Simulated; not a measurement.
Two G0W0 runs on BP (honeycomb monolayer).

The cell holds 2 atoms: 1 B and 1 P. Its edges and angles: a = 3.206 Å, b = 3.206 Å, c = 23.200 Å, α = 90.0°, β = 90.0°, γ = 120.0°. Vacuum lies along c.

```xyz
2
Lattice="3.2058 0.0000 0.0000 -1.6029 2.7763 0.0000 0.0000 0.0000 23.2000" Properties=species:S:1:pos:R:3
B     0.0000    1.8509   11.6000
P     1.6029    0.9254   11.6000
```

The structure was relaxed with PBE-D3(BJ). The runs that relaxed it are not among those shown.

The first (start PBE, 6×6×1 mesh, 245 empty bands, screening to 65 eV, PAW set soft_1 files; 8 threads of Arm Neoverse V1, shared host) gave, on its mesh: starting gap 0.87 eV, G0W0 gap 1.36 eV, mean of 1 + 4πα/V (set by the cell height) 5.39, 18 s.

Q: The second changes empty bands from 245 to 101 and screening cutoff (eV) from 65.0 to 36. What does it give?

It gave: starting gap 0.87 eV, G0W0 gap 1.35 eV, mean of 1 + 4πα/V (set by the cell height) 5.40, 4.9 s. The G0W0 gap moves by −0.01 eV, +0.00 eV from the start and −0.01 eV from the correction. Σc changes by +0.22 eV at the valence top and +0.21 eV at the conduction bottom, and Σx − Vxc between them by +0.0002 eV.

Limits: not at the basis limit; coarse mesh for a sheet.

[Paths, hosts, dates, memory and timing lines, banners, echoed tables and standing remarks are left out of the program output.]

[Logs are printed without paths, hosts, clocks, repeated set-up lines and the standing remarks that a program may print on its own settings, such as how far it seeks lower states.]

[Runs of the session that timed out or met a known fault of the program may be left out.]

[Cells called generated may have been cut or substituted from an entry of the Crystallography Open Database or the Materials Project.]

[Hosts, paths, dates, database ids (printed as entryN), source tags and the programs' standing remarks are cut or masked in the printed files.]
